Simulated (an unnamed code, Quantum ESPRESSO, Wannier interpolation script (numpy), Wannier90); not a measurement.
# Spin Hall response of honeycomb sheet of HgSe

Aim: the intrinsic spin Hall conductivity of honeycomb sheet of HgSe and its change with filling.

Program: the unnamed code. Level of theory: PBE, plane waves, spinors with spin–orbit coupling; Wannier interpolation. Results are calculated unless marked as measured.

## (1) Set-up

The cell holds 2 atoms: 1 Hg and 1 Se. Cell: a = 4.239 Å, b = 4.239 Å, c = 13.600 Å, α = 90.0°, β = 90.0°, γ = 120.0°. own sheet built from covalent radii, 13 A of vacuum; start for a relaxation. Vacuum lies along c.

 

## (2) Coarse relaxation

The built sheet is only a guess, so atoms and in-plane cell are relaxed first, cheaply: no spin–orbit coupling and a coarse mesh. The height of the cell is held.

Input file input.yaml:

```yaml
crystal:
  lattice:
    - [4.239245, 0.0, 0.0]
    - [-2.119623, 3.671294, 0.0]
    - [0.0, 0.0, 13.6]
  atoms:
    - { symbol: Hg, position: [0.33333333, 0.66666667, 0.52205882] }
    - { symbol: Se, position: [0.66666667, 0.33333333, 0.47794118] }
kpoints:
  mp_grid: { grid: [5, 5, 1] }
scf:
  occupations: { method: fermi_dirac, width: 0.05 }
  max_iter: 100
hamiltonian:
  xc: pbe
relax:
  adjacent_minimum: "off"
  f_tol: 0.05
  max_steps: 40
  cell: { fix: [c, alpha, beta] }
```

Command:

```
$ dft run input.yaml --threads 4 --pin off --max-ram 10240MiB --backend cpu --events-out ev --progress --plain --runs-dir out
```

Numbers of over 12 decimals in the logs are rounded to 6 here.

The log of the run:

```text
Engine: dft, aarch64-unknown-linux-gnu
Pseudopotentials: kind: paw
Pseudopotential: Hg, paw, valence charge 20, recommended cutoff 420 eV (normal), Hg.paw
Pseudopotential: Se, paw, valence charge 16, recommended cutoff 420 eV (normal), Se.paw
Functional definition: PBE
  parameter kappa = 0.804
  parameter beta = 0.066725
  exchange = pbe_x(kappa = kappa, mu = beta*pi^2/3)
[...]
--- Relaxed structure (4 steps of the walk, 4 accepted, 1 SCFs on fresh bases) ---
  F+E_penalty+E_count = -19282.61525145 eV   max|allowed force component| = 4.706e-3 eV/Å   (the final SCF, on the basis selected at the relaxed cell)
  cell:  # Å, volume = 235.9081 Å³
    - [4.475449, 3.0475968134913967e-7, 0]
    - [-2.237725, 3.875853, 0]
    - [0, 0, 13.6]
  atoms:
    - { symbol: Hg, position: [0.333333, 0.666667, 0.512473] }
    - { symbol: Se, position: [0.666667, 0.333333, 0.487527] }
[key lines of the parts left out:]
SCF converged after 7 iterations
Free energy (F): -19282.615251 eV
Fermi energy:    -2.236568 eV
P = ⅓ Tr σ = -0.0261 GPa (-0.261 kbar)
```

Elapsed: 3.2 s, on 4 threads of Arm Neoverse V2, shared host; peak memory 0.46 GiB; 11 s of CPU time.

The steps of the relaxation:

```csv
step,energy less that of the first step (eV),largest force component (eV/Å),pressure (GPa),volume (Å³)
1,0.0000,0.1738,1.51,211.66
2,-0.1204,0.0654,0.17,228.63
3,-0.1306,0.0337,0.01,234.07
4,-0.1319,0.0046,-0.02,235.91
5*,-0.1328,0.0047,-0.03,235.91
```

Relaxation steps marked * repeat the geometry before them on a plane-wave basis chosen anew for their cell, so energy and pressure can jump there.

The run keeps the 6 symmetry operations that it works with, so distortions that break them were not tested.

```csv
cell as run,before,after,change
a (Å),4.239,4.475,+5.6 %
b (Å),4.239,4.475,+5.6 %
```

The atoms that moved most (Å, along periodic axes as changes of fractional coordinates times the final cell, across vacuum about the mean position):

```csv
atom,dx,dy,dz,length
Hg1,0.000,0.000,-0.130,0.130
Se2,0.000,0.000,0.130,0.130
```

Final coordinates:

```
Hg Se
1.0
     4.47545    0.00000    0.00000
    -2.23773    3.87585    0.00000
     0.00000    0.00000   13.60000
Hg Se
1 1
Direct
  0.33333 0.66667 0.51247
  0.66667 0.33333 0.48753
```

## (3) Relaxation

A finer mesh and a tighter force limit carry the relaxation on; a new start also renews the basis for the changed cell.

Input file input.yaml:

```yaml
crystal:
  lattice:
    - [4.4754494771, 3.048e-07, 0.0]
    - [-2.2377250025, 3.8758527881, 0.0]
    - [0.0, 0.0, 13.6]
  atoms:
    - { symbol: Hg, position: [0.3333333333, 0.6666666667, 0.5124732563] }
    - { symbol: Se, position: [0.6666666667, 0.3333333333, 0.4875267437] }
kpoints:
  mp_grid: { grid: [6, 6, 1] }
scf:
  occupations: { method: fermi_dirac, width: 0.05 }
  max_iter: 100
hamiltonian:
  xc: pbe
relax:
  adjacent_minimum: "off"
  f_tol: 0.01
  max_steps: 60
  cell: { fix: [c, alpha, beta] }
```

The log of the run:

```text
[...]
Crystal: 2 atoms, lattice volume = 235.908 Å³
Basis set: ecut = 420 eV, 4623 PW (Γ), exchange–correlation on 60×60×192 points (8 copies of the dense FFT grid, shifted against one another)
Bands: 22, of which v1, the nominal top of the filled ones, is band 18 counted from 1 (17 counted from 0)
Symmetry: 6 space group operations
[...]
k-points: 7 of 36 (time reversal used)
[...]
-0.000000      -0.012762      -0.000000
        0.000000      -0.000000       0.000387
  P = ⅓ Tr σ = -0.0084 GPa (-0.084 kbar)
--- Relaxed structure (2 steps of the walk, 2 accepted, 1 SCFs on fresh bases) ---
[...]
cell:  # Å, volume = 235.1402 Å³
    - [4.468160, 3.0429516453128185e-7, 0]
    - [-2.234080, 3.869540, 0]
    - [0, 0, 13.6]
  atoms:
    - { symbol: Hg, position: [0.333333, 0.666667, 0.512746] }
    - { symbol: Se, position: [0.666667, 0.333333, 0.487254] }
[key lines of the parts left out:]
SCF converged after 5 iterations
Free energy (F): -19282.630265 eV
Fermi energy:    -2.205313 eV
```

It took 2.2 s on 4 threads; peak memory 0.47 GiB.

The steps of the relaxation:

```csv
step,energy less that of the first step (eV),largest force component (eV/Å),pressure (GPa),volume (Å³)
1,0.0000,0.0040,-0.05,235.91
2,-0.0003,0.0057,-0.01,235.14
3*,-0.0003,0.0057,-0.01,235.14
```

Relaxation steps marked * repeat the geometry before them on a plane-wave basis chosen anew for their cell, so energy and pressure can jump there.

Forces are held to the 6 operations that the run works with; a distortion that breaks them can't arise in this run.

```csv
cell as run,before,after,change
a (Å),4.475,4.468,-0.2 %
b (Å),4.475,4.468,-0.2 %
```

Final coordinates:

```xyz
2
Lattice="4.4682 0.0000 0.0000 -2.2341 3.8695 0.0000 0.0000 0.0000 13.6000" Properties=species:S:1:pos:R:3
Hg    0.0000    2.5797    6.9733
Se    2.2341    1.2898    6.6267
```

The relaxations use PAW potentials, the runs below norm-conserving ones.

## (4) Self-consistent run

Without spin–orbit coupling the spin Hall conductivity of a non-magnetic crystal vanishes, so the run uses two-component states. It also sets the energy scale for the windows of the Wannier step. A path through the zone is solved too, as a test for the model.

Input file input.yaml:

```yaml
crystal:
  lattice:
    - [4.4681599443, 3.043e-07, 0.0]
    - [-2.2340802357, 3.8695398678, 0.0]
    - [0.0, 0.0, 13.6]
  atoms:
    - { symbol: Hg, position: [0.3333333333, 0.6666666667, 0.5127456437] }
    - { symbol: Se, position: [0.6666666667, 0.3333333333, 0.4872543563] }
kpoints:
  mp_grid: { grid: [6, 6, 1] }
  band_path:
    path:
      - [0.0, 0.0, 0.0]
      - [0.5, 0.0, 0.0]
      - [0.3333333333, 0.3333333333, 0.0]
      - [0.0, 0.0, 0.0]
    npoints: 15
scf:
  occupations: { method: fermi_dirac, width: 0.05 }
  n_extra_bands: 4
  max_iter: 120
hamiltonian:
  xc: pbe
  pseudopotentials: { kind: nc_fr }
magnetization:
  noncollinear: true
  spin_orbit: true
basis:
  ecutwfc: 940.0
output:
  write_bands: true
  eigenvalues: true
checkpoint:
  write: ck
```

The log of the run:

```text
Warning: basis.ecutwfc = 940 eV is below the records' recommended 1170.089609 eV, and the density's cutoff is lower with it unless basis.ecutrho_ratio is high enough to keep the records' density cutoff: compare with a run at a higher cutoff
[...]
non-collinear run that drives no moment, with spin-orbit: no starting moment large enough to seed its density (crystal.atoms[].spin), no starting occupations that ask for one, no magnetisation constraint and no magnetic field, so the semilocal B_xc is pinned to zero
Crystal: 2 atoms, lattice volume = 235.140 Å³
Basis set: ecut = 940 eV, 15355 PW (Γ)
Bands: 40, of which v1, the nominal top of the filled ones, is band 36 counted from 1 (35 counted from 0)
Symmetry: 6 space group operations + 6 with time reversal
[...]
k-points: 7 of 36 (time reversal used)
Projection manifold: j_resolved (fully-relativistic pseudo-atomic orbitals)
[...]
SCF iter   1: F=—  HF=-7839.380371 eV  |F-HF|=—  |Δ(HF+E_count)|=         —  Δρ=1.68e-2  dr2=1.44e0  dr2_m=0.00e0 (ungated)  ethr=3.10e-3  |M|=0.00e0 ∫|m|=0.00e0 μB  |m|>n=0.0e0 m-floor=0.0e0 τ_xc=0.0e0  β_m=1.00  ⟨swp⟩=15.0  Hψ=1709  notcnv=0
[...]
spin=Noncollinear: LDOS preconditioning applied to the charge; magnetization (m_x, m_y, m_z) channels mix plain (no charge-response kernel on spin).
SCF iter   2: F=—  HF=-7838.976030 eV  |F-HF|=—  |Δ(HF+E_count)|=   4.04e-1  Δρ=5.89e-3  dr2=1.13e-1  dr2_m=0.00e0 (ungated)  ethr=3.10e-3  |M|=0.00e0 ∫|m|=0.00e0 μB  |m|>n=0.0e0 m-floor=0.0e0 τ_xc=0.0e0  β_m=0.95  ⟨swp⟩=3.9  Hψ=519  notcnv=0
[...]
SCF iter   7: F=-7838.945112 eV  HF=-7838.945112 eV  |F-HF|=1.53e-8  |Δ(HF+E_count)|=   3.52e-8  Δρ=8.77e-6  dr2=7.75e-8  dr2_m=0.00e0 (ungated)  ethr=2.78e-10  |M|=0.00e0 ∫|m|=0.00e0 μB  |m|>n=0.0e0 m-floor=0.0e0 τ_xc=0.0e0  ⟨swp⟩=7.7  Hψ=1228  notcnv=0
SCF 1 converged in 7 iterations: F = -7838.945112 eV  dr2 = 7.75e-8
NSCF: frozen V_eff on 46 k-points
SCF converged after 7 iterations
Magnetization: |M| = 0.0000 μB,  M = (+0.0000, +0.0000, +0.0000) μB
Absolute magnetization: 0.0000 μB (∫|m|)
  site 0: m = (+0.0000, +0.0000, +0.0000) μB, |m| = 0.0000 μB  (R = 1.07 Å)
  site 1: m = (+0.0000, +0.0000, +0.0000) μB, |m| = 0.0000 μB  (R = 1.07 Å)
Free energy (F): -7838.945112 eV
[...]
Internal energy: -7838.941822 eV  (E = F + TS)
E sigma→0 (E₀):  -7838.943467 eV
Entropy (-TS):   -0.003290 eV (-1.645 meV/atom)
Fermi energy:    -2.171197 eV
[...]
--- Band table (eV; the first three rows and the last of 7) ---
  k-point 0: bands = [... 32 lower, -2.3358, -2.3358, -2.2460, -2.2460, -2.1084, -2.1084, 2.3367, 2.3367]
  k-point 1: bands = [... 32 lower, -3.3494, -3.3254, -2.6158, -2.5877, -0.7413, -0.6760, 2.3455, 2.4365]
  k-point 2: bands = [... 32 lower, -3.3535, -3.3321, -3.0096, -2.9862, 0.0236, 0.0933, 2.0523, 2.1260]
  k-point 6: bands = [... 32 lower, -4.8434, -4.7051, -2.5825, -2.5174, 0.9410, 1.0842, 2.5929, 2.7459]
```

It took 46 s on 4 threads; peak memory 2.3 GiB; 3 min of CPU time.

Numbers from this step:

* Fermi energy: -2.171 eV
* gap, the smaller of mesh and path: 0.082 eV

The run, held to time reversal, converged; its Fermi energy lies at -2.17 eV on this program's zero.

The cutoff lies under the one recommended for these potentials, to save time; total energies need not be converged at it.

## (5) Topological invariants

The run restarts from the converged density, follows the filled states over planes of the zone, and reads parities where the symmetry of the state allows it.

input.yaml, the sections that differ from step 4:

```yaml
kpoints:
  mp_grid: { grid: [6, 6, 1] }
checkpoint:
  read: ck
output:
  topological_invariants: true
# crystal, scf, hamiltonian, magnetization, basis: as in step 4
```

The log of the run:

```text
[...]
Crystal: 2 atoms, lattice volume = 235.140 Å³
Basis set: ecut = 940 eV, 15355 PW (Γ)
Bands: 40, of which v1, the nominal top of the filled ones, is band 36 counted from 1 (35 counted from 0)
Symmetry: 6 space group operations + 6 with time reversal
[...]
k-points: 7 of 36 (time reversal used)
[...]
--- Topological invariants of the lowest 36 bands, as many as the electrons (of this functional, at the state reached) ---
  two sampled axes: the sheet's index is ν = 1
  bands 36 and 37 are separated throughout the plane, as estimated from the states at the SCF's k-points
  smallest direct gap kept (no minimum is searched for): 0.1305 eV, known to 5.5e-4 eV, at k = (0.0052, 0.9948, 0.0000) in reciprocal vectors
  plane       ν
  k3 = 0      1
[key lines of the parts left out:]
Converged-ψ floor refinement (derivative, response, wavefunction or occupation consumer): ⟨swp⟩=8.0  Hψ=2137  notcnv=0
SCF converged after 3 iterations
Magnetization: |M| = 0.0000 μB,  M = (+0.0000, +0.0000, +0.0000) μB
Free energy (F): -7838.945112 eV
Fermi energy:    -2.171202 eV
```

The job ended after 38 s (4 threads; peak memory 2.1 GiB).

Planes of the zone:

```csv
normal,place,result
b3,centre,ν = 1
```

The Z₂ index is 1: the filled bands are those of a quantum spin Hall system, with protected edge states across the direct gap.

## (6) Overlaps and projections

Hall sums need up to millions of k-points, far too many to solve directly. Wannier functions carry the Hamiltonian from a coarse mesh to any point. States in the frozen window are kept exactly on the mesh, and the wide outer window gives the s and p orbitals states to project on.

Trial orbitals: Hg 6s, Hg 5d, Se 4s and Se 4p (20 spinor functions). The windows are counted from -2.15 eV, midway between the highest filled and the lowest empty state of the run before: outer to 10.0 eV above it, frozen to -0.3 eV.

input.yaml, as its differences from that of step 5:

```diff
@@ -24,3 +24,12 @@
   read: ck
+  post_process_only: true
 output:
-  topological_invariants: true
+  wannier:
+    kmesh: [4, 4, 1]
+    projections:
+      - { species: Hg, l: s, shell: 6 }
+      - { species: Hg, l: d, shell: 5 }
+      - { species: Se, l: s, shell: 4 }
+      - { species: Se, l: p, shell: 4 }
+    seedname: w
+    disentanglement: { window: [-14.79, 7.85], frozen_window: [-14.79, -2.46] }
```

The log of the run:

```text
[...]
Crystal: 2 atoms, lattice volume = 235.140 Å³
Basis set: ecut = 940 eV, 15355 PW (Γ)
Bands: 40, of which v1, the nominal top of the filled ones, is band 36 counted from 1 (35 counted from 0)
Symmetry: 6 space group operations + 6 with time reversal
[...]
k-points: 7 of 36 (time reversal used)
Projection manifold: j_resolved (fully-relativistic pseudo-atomic orbitals)
[...]
SCF 1: post-processed at a frozen density
[...]
WARN: eigensolver did not converge (k=0): 3 band(s) unlocked after 20 sweeps at ethr=3.43e-12 eV (storage-precision floor; scheduled 1.00e-12 eV) (lowest unlocked band 38, counted from 0; max residual 4.22e-4 eV among the unlocked bands, 4.22e-4 eV over every band; other slots of this pass that fall short are told together in one closing line; warning suppressed until the next SCF loop or pass starts)
WARN: eigensolver did not converge in 4 slots of this pass, the one above among them; of largest residual over every band (k=3): 3 band(s) unlocked (lowest unlocked band 38, counted from 0; max residual 6.92e-3 eV among the unlocked bands, 6.92e-3 eV over every band); of lowest unlocked band (k=0): band 38
the Wannier pass solved 6 of the 16 points of its mesh, and has the states at the others by symmetry: states obtained by the crystal's operations at points that were solved too leave a residual of 5.52e-13 eV (read by the count's bands and the next), within 6.67e-6 eV
[...]
post-processed at a frozen density (a non-self-consistent diagonalisation pass)
Frozen density: held to its close (this run's Kohn–Sham map moves it by 1.006 times the closing residual that it is held to, a close tighter than 2.5e-8 e/Å³ being held as that figure; up to 4 times is held)
Magnetization: |M| = 0.0000 μB,  M = (+0.0000, +0.0000, +0.0000) μB
Absolute magnetization: 0.0000 μB (∫|m|)
  site 0: m = (+0.0000, +0.0000, +0.0000) μB, |m| = 0.0000 μB  (R = 1.07 Å)
  site 1: m = (+0.0000, +0.0000, +0.0000) μB, |m| = 0.0000 μB  (R = 1.07 Å)
Free energy (F): -7838.945112 eV
[...]
Internal energy: -7838.941822 eV  (E = F + TS)
E sigma→0 (E₀):  -7838.943467 eV
Entropy (-TS):   -0.003290 eV (-1.645 meV/atom)
Fermi energy:    -2.171197 eV
[...]
--- Band table (eV; the first three rows and the last of 7) ---
  k-point 0: bands = [... 32 lower, -2.3358, -2.3358, -2.2460, -2.2460, -2.1084, -2.1084, 2.3367, 2.3367]
  k-point 1: bands = [... 32 lower, -3.3494, -3.3254, -2.6158, -2.5877, -0.7413, -0.6760, 2.3455, 2.4365]
  k-point 2: bands = [... 32 lower, -3.3535, -3.3321, -3.0096, -2.9862, 0.0236, 0.0933, 2.0523, 2.1260]
  k-point 6: bands = [... 32 lower, -4.8434, -4.7051, -2.5825, -2.5174, 0.9410, 1.0842, 2.5929, 2.7459]
```

The job ended after 72 s (4 threads; peak memory 2.2 GiB; 4.8 min of CPU time).

The run warns that some states missed the solver's threshold; the test on the path below shows whether that reached the model.

The run wrote the overlaps, projections and energies for the next step.

## (7) Berry-phase sums

Now the model is summed over the zone. Several meshes show the convergence; the finer ones use the symmetry of the state to skip equivalent points.

A script picks the subspace from the projections, lowers the spread by a short descent, and takes spin and orbital operators from the orthonormalised projections. Pairs of states closer than 0.02 eV are damped in the spin and orbital sums (the key broadening serves the optics alone). Meshes are rounded to multiples of the Wannier mesh, and the results are averaged over the point group, which imposes its zeros and equalities. The tops of the windows are set anew from the energies on the Wannier mesh. The cell holds 13.6 Å along the normal, vacuum included. Logs give S/cm of that cell; tables and results give the sheet's conductance, and components with a current or field along the normal have no meaning.

Input file berry.in:

```
seed = w
model = projections
fermi_energy = -2.14937
temperature = 100
threads = 4
meshes = 44 44 1  92 92 1  136 136 1
reduce_mesh = true
outer_window = -14.79 7.63
frozen_window = -14.79 -2.21
subspace_iterations = 15
spread_steps = 150
start = atomic
broadening = 0.2
plane = -0.5 -0.5 -0.0  1 0 0  0 1 0
plane_points = 61
bands_file = bands.tsv
path = 0 0 0  0.5 0 -0  0.33333333 0.33333333 0  0 0 0
check_window = 0.34
```

Command:

```
$ python berry.py berry.in
```

The log of the run:

```text
Wannier interpolation of Berry-phase quantities

 bands 58, functions 20, k-points 16 (4 4 1), neighbours 8
 states in the outer window: 34 to 38; frozen: 18 to 18
 subspace: Omega_I = 21.2244 A^2 after 15 iterations; least singular value of the projections 6.00e-01; spread descent 150 steps; share on the trial orbitals 0.9928
 total spread 24.3031 A^2
   n      centre (A)                     spread (A^2)
   1    0.0002    2.5901    7.0205     2.1922
   2    0.0002    2.5901    7.0205     2.1922
   3   -0.0001    2.5794    6.9746     0.7568
   4   -0.0001    2.5794    6.9746     0.7568
   5    0.0000    2.5763    6.9803     0.7469
   6    0.0000    2.5763    6.9803     0.7469
[...]
sums are averaged over 12 operations of the point group (6 with time reversal)

 bands on the path within 0.34 eV of the Fermi level: miss against the run's own, r.m.s. 30.8 meV, largest 60 meV (60 levels)
 model ready after 1 s

 anomalous Hall conductivity at the Fermi level (S/cm)
   mesh            T = 0: yz          zx          xy    |  T: yz          zx          xy       seconds   points summed
   44   44    1          0.0         0.0         0.0  |         0.0         0.0         0.0       0.4      1936
   92   92    1          0.0         0.0         0.0  |         0.0         0.0         0.0       0.2       896
  136  136    1          0.0         0.0         0.0  |         0.0         0.0         0.0       0.4      1824
 mesh 44 44 1: spin Hall z:xy x:yz y:zx     266.2      -5.1      -5.9; orbital     -23.4     -15.8       7.8; Nernst   0.000   0.000   0.000
 mesh 92 92 1: spin Hall z:xy x:yz y:zx     262.3      -5.1      -5.9; orbital     -25.1     -15.8       7.9; Nernst   0.000   0.000   0.000
 mesh 136 136 1: spin Hall z:xy x:yz y:zx     262.4      -5.1      -5.9; orbital     -25.2     -15.8       7.9; Nernst   0.000   0.000   0.000
 largest part removed by the averaging on the shifted mesh 44 44 1 (noise of model and mesh): ahc 1, shc 2, ohc 4

 at the Fermi level, T = 100 K: states below 18.000, density of states 0.060 /eV a cell
[...]
plasma energies xx yy zz (eV):    0.107    0.107    0.000
[...]
spin Hall conductivity ((hbar/e) S/cm); rows current, columns field
   x        -2.6        0.0        0.0
             0.0        2.6       -5.1
             0.0        5.9        0.0
   y         0.0        2.6        5.1
             2.6        0.0        0.0
            -5.9        0.0        0.0
   z         0.0      262.4        0.0
          -262.4        0.0        0.0
             0.0        0.0        0.0
 orbital (atom-centred) Hall conductivity ((hbar/e) S/cm); rows current, columns field
   x       -26.7        0.0        0.0
             0.0       26.7      -15.8
             0.0       -7.9        0.0
   y         0.0       26.7       15.8
            26.7        0.0        0.0
             7.9        0.0        0.0
   z         0.0      -25.2        0.0
            25.2        0.0        0.0
             0.0        0.0        0.0
[...]
curvature map on 61 x 61 points: largest |Omega| x y z (A^2)        0.9        0.8       72.7

 done after 3 s
```

Elapsed: 3.3 s, on 4 threads; peak memory 0.1 GiB.

The frozen window ends too close to the Fermi energy, so its sums are not taken as properties.

This step gave:

| Quantity | Value |
| --- | --- |
| least singular value of the projections | 0.5997 |
| miss along the path near the Fermi energy, r.m.s. | 0.03081 eV |
| miss along the path near the Fermi energy, largest | 0.05994 eV |

## (8) What came out

* Hall conductivities: none obtained

**Reading.** No Hall value is taken from this chain: the model missed its limits, as told above.

[Logs and program files are shortened in this print: banners, set-up blocks, solver, clock and traceback lines can be left out without a mark of their own.]

[Logs are printed without paths, hosts, clocks, repeated set-up lines and the standing remarks that a program may print on its own settings, such as how far it seeks lower states.]

[Hosts, paths, dates, database ids (printed as entryN), source tags and the programs' standing remarks are cut or masked in the printed files.]

[Where a cell is said to come from a database of computed structures, the database is the Materials Project.]

[Lattice constants of own cells that a recipe calls measured were typed without a cited source.]

[This study's Quantum ESPRESSO runs used version 7.5.]
